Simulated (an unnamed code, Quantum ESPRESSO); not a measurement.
# Fe(110), 4 layers, one monolayer of F on longbridge sites: capacitance across a vacuum gap, part 2 of 7

Wanted: the capacitance of Fe(110), 4 layers, one monolayer of F on longbridge sites by the effective screening medium.

Quantum ESPRESSO 7.5; plane-wave DFT, PBE, GBRV ultrasoft pseudopotentials; geometry by the unnamed code with PAW datasets.

So far. Step 2 (Relaxation with the unnamed code): The relaxation lowers the energy by 26 meV an atom. Held were the atoms numbered 1 and 2; the forces quoted are those on the free ones.

## (3) Self-consistent run: charge -0.0175 e

ESM with bc3 puts vacuum below and a metal electrode at the cell's upper end, z = c/2, which holds the counter charge and sets the zero of potential. tot_charge counts missing electrons, so a negative value adds electrons. The energies and forces that the log prints for charged cells are not used here.

Level of this step: plane-wave DFT, PBE, GBRV ultrasoft pseudopotentials (Quantum ESPRESSO 7.5).

Input file q0.in:

```
&control
  prefix = 'q0'
  outdir = './out'
  pseudo_dir = './pseudo'
  calculation = 'scf'
  tprnfor = .true.
/
&system
  ibrav = 0
  nat = 5
  ntyp = 2
  ecutwfc = 40
  ecutrho = 200
  occupations = 'smearing'
  smearing = 'mv'
  degauss = 0.02
  assume_isolated = 'esm'
  esm_bc = 'bc3'
  tot_charge = -0.0175
  nspin = 2
  starting_magnetization(1) = 0.42
/
&electrons
  conv_thr = 1e-08
  mixing_beta = 0.4
  electron_maxstep = 120
  mixing_mode = 'local-TF'
/
ATOMIC_SPECIES
  Fe  55.8450  fe_pbe_v1.5.uspp.F.UPF
  F   18.9984  f_pbe_v1.4.uspp.F.UPF
CELL_PARAMETERS angstrom
  2.02939646200000 -1.43500000000000 0.00000000000000
  2.02939646200000 1.43500000000000 0.00000000000000
  0.00000000000000 0.00000000000000 24.08818938600000
ATOMIC_POSITIONS crystal
  Fe  0.000000000000 0.000000000000 -0.013349917681
  Fe  0.500000000000 0.500000000000 0.070898691919
  Fe  0.000000000000 0.000000000000 0.153974915719
  Fe  0.500000000000 0.500000000000 0.237939802866
  F   0.000000000000 0.000000000000 0.294400514366
K_POINTS automatic
  12 12 1 0 0 0
```

Command:

```
> OMP_NUM_THREADS=1 mpirun -n 4 pw.x -nk 4 -in q0.in > q0.out
```

Output:

```text
Program PWSCF v.7.5 starts
[citation notice left out]

     Parallel version (MPI & OpenMP), running on       4 processor cores
     Number of MPI processes:                 4
     Threads/MPI process:                     1

     MPI processes distributed on     1 nodes
[...]
Current dimensions of program PWSCF are:
     Max number of different atomic species (ntypx) = 10
     Max number of k-points (npk) =  40000
     Max angular momentum in pseudopotentials (lmaxx) =  4
     Message from routine setup:
     using ibrav=0 with symmetry is DISCOURAGED, use correct ibrav instead

     K-points division:     npool     =       4
     Subspace diagonalization in iterative solution of the eigenvalue problem:
     a serial algorithm will be used

     G-vector sticks info
     --------------------
     sticks:   dense  smooth     PW     G-vecs:    dense   smooth      PW
     Sum         333     265     91                45313    32419    6489

     Using Slab Decomposition

     bravais-lattice index     =            0
     lattice parameter (alat)  =       4.6969  a.u.
     unit-cell volume          =     946.7810 (a.u.)^3
     number of atoms/cell      =            5
     number of atomic types    =            2
     number of electrons       =        71.02
     number of Kohn-Sham states=           43
     kinetic-energy cutoff     =      40.0000  Ry
     charge density cutoff     =     200.0000  Ry
     scf convergence threshold =      1.0E-08
     mixing beta               =       0.4000
     number of iterations used =            8  local-TF  mixing
     Exchange-correlation=  SLA  PW   PBX  PBC
                           (   1   4   3   4   0   0   0)

     Effective Screening Medium Method
     =================================
     Boundary Conditions: Vacuum-Slab-Metal
     total charge in unit cell        =  -0.0175
     grid points for fit at edges     =        4

     celldm(1)=   4.696901  celldm(2)=   0.000000  celldm(3)=   0.000000
     celldm(4)=   0.000000  celldm(5)=   0.000000  celldm(6)=   0.000000

     crystal axes: (cart. coord. in units of alat)
               a(1) = (   0.816497  -0.577350   0.000000 )
               a(2) = (   0.816497   0.577350   0.000000 )
               a(3) = (   0.000000   0.000000   9.691514 )

     reciprocal axes: (cart. coord. in units 2 pi/alat)
               b(1) = (  0.612372 -0.866025  0.000000 )
               b(2) = (  0.612372  0.866025 -0.000000 )
               b(3) = ( -0.000000  0.000000  0.103183 )

     PseudoPot. # 1 for Fe read from file:
     ./pseudo/fe_pbe_v1.5.uspp.F.UPF
     Pseudo is Ultrasoft + core correction, Zval = 16.0
     Generated by new atomic code, or converted to UPF format
     Using radial grid of  861 points,  6 beta functions with:
                l(1) =   0
                l(2) =   0
                l(3) =   1
                l(4) =   1
                l(5) =   2
                l(6) =   2
     Q(r) pseudized with  8 coefficients,  rinner =    1.000   1.000   1.000
                                                       1.000   1.000

     PseudoPot. # 2 for F  read from file:
     ./pseudo/f_pbe_v1.4.uspp.F.UPF
     Pseudo is Ultrasoft, Zval =  7.0
     Generated by new atomic code, or converted to UPF format
     Using radial grid of  799 points,  4 beta functions with:
                l(1) =   0
                l(2) =   0
                l(3) =   1
                l(4) =   1
     Q(r) pseudized with  8 coefficients,  rinner =    0.950   0.950   0.950

     atomic species   valence    mass     pseudopotential
     Fe               16.00    55.84500     Fe( 1.00)
     F                 7.00    18.99840     F ( 1.00)

     Starting magnetic structure
     atomic species   magnetization
     Fe              0.420
     F               0.000

      4 Sym. Ops. (no inversion) found

   Cartesian axes

     site n.     atom                  positions (alat units)
         1        Fe     tau(   1) = (   0.0000000   0.0000000  -0.1293809  )
         2        Fe     tau(   2) = (   0.8164966   0.0000000   0.6871157  )
         3        Fe     tau(   3) = (   0.0000000   0.0000000   1.4922501  )
         4        Fe     tau(   4) = (   0.8164966   0.0000000   2.3059969  )
         5        F      tau(   5) = (   0.0000000   0.0000000   2.8531867  )

     number of k points=    43  Marzari-Vanderbilt smearing, width (Ry)=  0.0200
                       cart. coord. in units 2pi/alat
        k(    1) = (   0.0000000   0.0000000   0.0000000), wk =   0.0069444
        k(    2) = (   0.0510310   0.0721688   0.0000000), wk =   0.0277778
        k(    3) = (   0.1020621   0.1443376   0.0000000), wk =   0.0277778
        k(    4) = (   0.1530931   0.2165064   0.0000000), wk =   0.0277778
        k(    5) = (   0.2041241   0.2886751   0.0000000), wk =   0.0277778
        k(    6) = (   0.2551552   0.3608439   0.0000000), wk =   0.0277778
        k(    7) = (  -0.3061862  -0.4330127   0.0000000), wk =   0.0138889
        k(    8) = (   0.1020621  -0.0000000   0.0000000), wk =   0.0138889
        k(    9) = (   0.1530931   0.0721688   0.0000000), wk =   0.0277778
        k(   10) = (   0.2041241   0.1443376   0.0000000), wk =   0.0277778
[...]
k(   43) = (  -0.6123724   0.0000000   0.0000000), wk =   0.0069444

     Dense  grid:    45313 G-vectors     FFT dimensions: (  24,  24, 216)

     Smooth grid:    32419 G-vectors     FFT dimensions: (  20,  20, 192)

     Check: negative core charge=   -0.000032
     Generating pointlists ...
     new r_m :   0.3281 (alat units)  1.5412 (a.u.) for type    1
     new r_m :   0.3281 (alat units)  1.5412 (a.u.) for type    2

     Initial potential from superposition of free atoms

     starting charge      67.0000, renormalised to      71.0175

     negative rho (up, down):  2.871E-04 1.380E-04
     Starting wfcs are   56 randomized atomic wfcs

     Self-consistent Calculation

     iteration #  1     ecut=    40.00 Ry     beta= 0.40
     Davidson diagonalization with overlap
     c_bands:  4 eigenvalues not converged
     c_bands:  5 eigenvalues not converged
     c_bands:  4 eigenvalues not converged
     c_bands:  3 eigenvalues not converged
     c_bands:  3 eigenvalues not converged
     c_bands:  1 eigenvalues not converged
     c_bands:  4 eigenvalues not converged
[...]
total magnetization       =    10.73 Bohr mag/cell
     absolute magnetization    =    11.21 Bohr mag/cell

     iteration # 49     ecut=    40.00 Ry     beta= 0.40
[...]
negative rho (up, down):  5.037E-04 9.697E-04

[...]
total energy              =   -1049.94392804 Ry
     estimated scf accuracy    <       0.00000557 Ry

     total magnetization       =    10.73 Bohr mag/cell
     absolute magnetization    =    11.21 Bohr mag/cell

     iteration # 50     ecut=    40.00 Ry     beta= 0.40
[...]
negative rho (up, down):  4.910E-04 9.575E-04

[...]
total energy              =   -1049.94423762 Ry
     estimated scf accuracy    <       0.00000101 Ry

     total magnetization       =    10.73 Bohr mag/cell
     absolute magnetization    =    11.21 Bohr mag/cell

     iteration # 51     ecut=    40.00 Ry     beta= 0.40
[...]
c_bands:  2 eigenvalues not converged
[...]
negative rho (up, down):  4.943E-04 9.603E-04

[...]
total energy              =   -1049.94428793 Ry
     estimated scf accuracy    <       0.00000032 Ry

     total magnetization       =    10.73 Bohr mag/cell
     absolute magnetization    =    11.21 Bohr mag/cell

     iteration # 52     ecut=    40.00 Ry     beta= 0.40
[...]
c_bands:  1 eigenvalues not converged
[...]
negative rho (up, down):  4.958E-04 9.611E-04

[...]
total energy              =   -1049.94432621 Ry
     estimated scf accuracy    <       0.00000009 Ry

     total magnetization       =    10.73 Bohr mag/cell
     absolute magnetization    =    11.21 Bohr mag/cell

     iteration # 53     ecut=    40.00 Ry     beta= 0.40
[...]
negative rho (up, down):  4.930E-04 9.584E-04

[...]
total energy              =   -1049.94425167 Ry
     estimated scf accuracy    <       0.00000004 Ry

     total magnetization       =    10.73 Bohr mag/cell
     absolute magnetization    =    11.21 Bohr mag/cell

     iteration # 54     ecut=    40.00 Ry     beta= 0.40
[...]
negative rho (up, down):  4.928E-04 9.581E-04

[...]
total energy              =   -1049.94422564 Ry
     estimated scf accuracy    <       0.00000001 Ry

     total magnetization       =    10.73 Bohr mag/cell
     absolute magnetization    =    11.21 Bohr mag/cell

     iteration # 55     ecut=    40.00 Ry     beta= 0.40
[...]
negative rho (up, down):  4.904E-04 9.557E-04

[...]
total energy              =   -1049.94418885 Ry
     estimated scf accuracy    <       0.00000001 Ry

     total magnetization       =    10.73 Bohr mag/cell
     absolute magnetization    =    11.21 Bohr mag/cell

     iteration # 56     ecut=    40.00 Ry     beta= 0.40
[...]
negative rho (up, down):  4.845E-04 9.496E-04

     Magnetic moment per site  (integrated on atomic sphere of radius R)
     atom   1 (R=0.328)  charge= 13.1946  magn=  2.5467
     atom   2 (R=0.328)  charge= 13.1929  magn=  2.3543
     atom   3 (R=0.328)  charge= 13.1937  magn=  2.3092
     atom   4 (R=0.328)  charge= 13.1810  magn=  2.8524
     atom   5 (R=0.328)  charge=  6.4530  magn=  0.1372

[...]
End of self-consistent calculation

 ------ SPIN UP ------------

          k = 0.0000 0.0000 0.0000 (  4061 PWs)   bands (ev):

   -94.0403 -93.4060 -93.2557 -93.2048 -60.1635 -59.9787 -59.8092 -59.5994
   -59.3358 -59.2790 -59.1930 -59.1811 -59.1470 -59.1142 -59.1116 -59.0710
   -29.1491 -13.1885 -12.3839 -11.1621 -10.1090  -9.8320  -8.7906  -8.6514
    -8.3508  -7.9852  -7.8737  -7.7963  -7.6000  -7.5842  -7.3076  -7.2425
    -6.8826  -6.8292  -6.5412  -6.4166  -6.3252  -6.3000  -6.2463  -6.1778
    -6.0882  -5.7534  -5.2502

          k = 0.0510 0.0722 0.0000 (  4065 PWs)   bands (ev):

   -94.0380 -93.4036 -93.2531 -93.2031 -60.1610 -59.9878 -59.8190 -59.5963
   -59.3384 -59.2831 -59.2033 -59.1948 -59.1414 -59.1269 -59.1166 -59.0799
   -29.1044 -13.0002 -12.2206 -11.0241 -10.0185  -9.8766  -8.8726  -8.6333
    -8.3346  -8.0130  -7.8975  -7.8552  -7.6266  -7.4971  -7.4731  -7.1963
    -6.9673  -6.8119  -6.5312  -6.4759  -6.3846  -6.3247  -6.2725  -6.1814
    -6.0367  -5.8782  -5.3066

          k = 0.1021 0.1443 0.0000 (  4063 PWs)   bands (ev):

   -94.0318 -93.3973 -93.2460 -93.1984 -60.1543 -60.0172 -59.8411 -59.5881
   -59.3534 -59.2964 -59.2348 -59.2173 -59.1658 -59.1393 -59.1252 -59.0933
   -28.9803 -12.4752 -11.7674 -10.7761 -10.1526  -9.5275  -9.1408  -8.6313
    -8.3073  -8.0674  -7.9599  -7.8427  -7.8123  -7.6890  -7.3789  -7.2436
    -6.9620  -6.7992  -6.7082  -6.5120  -6.3941  -6.3243  -6.2463  -6.1611
    -5.8883  -5.8680  -4.9527

          k = 0.1531 0.2165 0.0000 (  4055 PWs)   bands (ev):

   -94.0234 -93.3886 -93.2363 -93.1921 -60.1452 -60.0662 -59.8620 -59.5779
   -59.3952 -59.3156 -59.2857 -59.2284 -59.2133 -59.1553 -59.1234 -59.0994
   -28.8052 -11.7928 -11.1869 -10.9530  -9.9588  -9.4098  -9.1078  -8.7133
    -8.3206  -8.2173  -8.0852  -7.8927  -7.7799  -7.6161  -7.6018  -7.1623
    -6.7580  -6.6003  -6.5773  -6.4369  -6.3443  -6.2934  -6.1906  -6.0828
    -5.9248  -5.6437  -4.2834

          k = 0.2041 0.2887 0.0000 (  4058 PWs)   bands (ev):

   -94.0149 -93.3798 -93.2264 -93.1859 -60.1363 -60.1219 -59.8756 -59.5696
   -59.4506 -59.3495 -59.3375 -59.2474 -59.2236 -59.1728 -59.1209 -59.1017
   -28.6233 -11.7665 -11.0021 -10.3808  -9.7968  -9.6574  -9.0967  -8.5819
    -8.4410  -8.2992  -8.2401  -7.8283  -7.7778  -7.5632  -7.0512  -6.9919
    -6.7060  -6.4587  -6.3099  -6.2384  -6.1699  -6.0689  -5.9535  -5.9272
    -5.8439  -5.2873  -3.4836

          k = 0.2552 0.3608 0.0000 (  4041 PWs)   bands (ev):

   -94.0087 -93.3734 -93.2189 -93.1815 -60.1651 -60.1298 -59.8828 -59.5662
   -59.4943 -59.3840 -59.3766 -59.2560 -59.2159 -59.1888 -59.1198 -59.1027
   -28.4854 -12.1525 -10.7385  -9.8944  -9.8832  -9.7228  -9.1978  -8.6165
    -8.4404  -8.3950  -8.3516  -7.6905  -7.5808  -7.4607  -6.9266  -6.6989
    -6.4079  -6.3559  -6.2278  -6.1928  -6.0622  -5.9208  -5.6496  -5.4457
    -4.8748  -4.7843  -2.7888

[...]
the Fermi energy is    -5.1244 ev

!    total energy              =   -1049.94420212 Ry
     estimated scf accuracy    <          3.7E-09 Ry
     smearing contrib. (-TS)   =       0.00466983 Ry
     internal energy E=F+TS    =   -1049.94887195 Ry

     The total energy is F=E-TS. E is the sum of the following terms:
     one-electron contribution =  -86195.32417227 Ry
     hartree contribution      =   43083.44713813 Ry
     xc contribution           =    -126.32281161 Ry
     ewald contribution        =   42188.25097380 Ry

     total magnetization       =    10.73 Bohr mag/cell
     absolute magnetization    =    11.21 Bohr mag/cell

     convergence has been achieved in  56 iterations

     negative rho (up, down):  4.845E-04 9.496E-04

     Forces acting on atoms (cartesian axes, Ry/au):

     atom    1 type  1   force =     0.00000000    0.00000000    0.00647908
     atom    2 type  1   force =     0.00000000    0.00000000   -0.00824381
     atom    3 type  1   force =     0.00000000    0.00000000   -0.00174839
     atom    4 type  1   force =     0.00000000    0.00000000   -0.00298166
     atom    5 type  2   force =     0.00000000    0.00000000    0.00633910

     Total force =     0.012731     Total SCF correction =     0.000447

[...]
=------------------------------------------------------------------------------=
   JOB DONE.
=------------------------------------------------------------------------------=
[...]
```

Numbers from this step:

```
Fermi energy                                                   : -5.124 eV
magnetization                                                  : 10.73 μB
absolute magnetization                                         : 11.21 μB
site moments                                                   : 2.547, 2.354, 2.309, 2.852, 0.1372 μB
vacuum line at the lower end of the cell, over the Fermi level : 4.765 eV
slope of the potential above                                   : -0.5435 eV/Å
vacuum line at the upper end of the cell, over the Fermi level : 5.124 eV
```

Electrostatic potential energy of an electron; zero at the Fermi level. The potential energy, planar mean by z:

z (Å), potential energy, planar mean (eV) and a bar from the least value:
```
    -12.0        4.8 ############################
    -11.5        4.8 ############################
    -11.0        4.8 ############################
    -10.5        4.8 ############################
    -10.0        4.8 ############################
     -9.5        4.8 ############################
     -9.0        4.8 ############################
     -8.5        4.8 ############################
     -8.0        4.8 ############################
     -7.5        4.8 ############################
     -7.0        4.8 ############################
     -6.5        4.8 ############################
     -6.0        4.8 ############################
     -5.5        4.8 ############################
     -5.0        4.8 ############################
     -4.5        4.8 ############################
     -4.0        4.8 ############################
     -3.5        4.7 ############################
     -3.0        4.7 ############################
     -2.5        4.5 ###########################
     -2.0        4.0 ###########################
     -1.5        2.1 #########################
     -1.0       -4.2 ##################
     -0.5      -22.0 
      0.0      -17.0 #####
      0.5       -2.0 #####################
      1.0       -3.7 ###################
      1.5      -20.9 #
      2.0      -18.1 ####
      2.5       -2.3 ####################
      3.0       -3.6 ###################
      3.5      -20.7 #
      4.0      -17.9 ####
      4.5       -2.3 ####################
      5.0       -3.4 ###################
      5.5      -20.8 #
      6.0      -19.9 ##
      6.5       -4.5 ##################
      7.0       -7.9 ###############
      7.5        0.9 ########################
      8.0        6.5 ##############################
      8.5        6.9 ##############################
      9.0        6.8 ##############################
      9.5        6.5 ##############################
     10.0        6.2 #############################
     10.5        6.0 #############################
     11.0        5.7 #############################
     11.5        5.4 ############################
```

The run needed 56 iterations to bring the estimated error under 1e-08 Ry. The cell keeps a moment of 10.7 μB.

Inside the slab this potential holds the local part of the pseudopotentials, which can be repulsive at the nuclei; only its value in the vacuum has a meaning of its own.

Gauss's law asks for a slope of 180.95 q/A = -0.544 eV/Å in the gap; the run gives -0.544.

[end of part 2 of 7]

[Logs are printed without paths, hosts, clocks, repeated set-up lines and the standing remarks that a program may print on its own settings, such as how far it seeks lower states.]

[Hosts, paths, dates, database ids (printed as entryN), source tags and the programs' standing remarks are cut or masked in the printed files.]

[Maps of the electrostatic potential energy from the unnamed code leave out the sawtooth potential of an applied field or a dipole correction, so their vacuum need not be flat; planar profiles and work functions include it.]
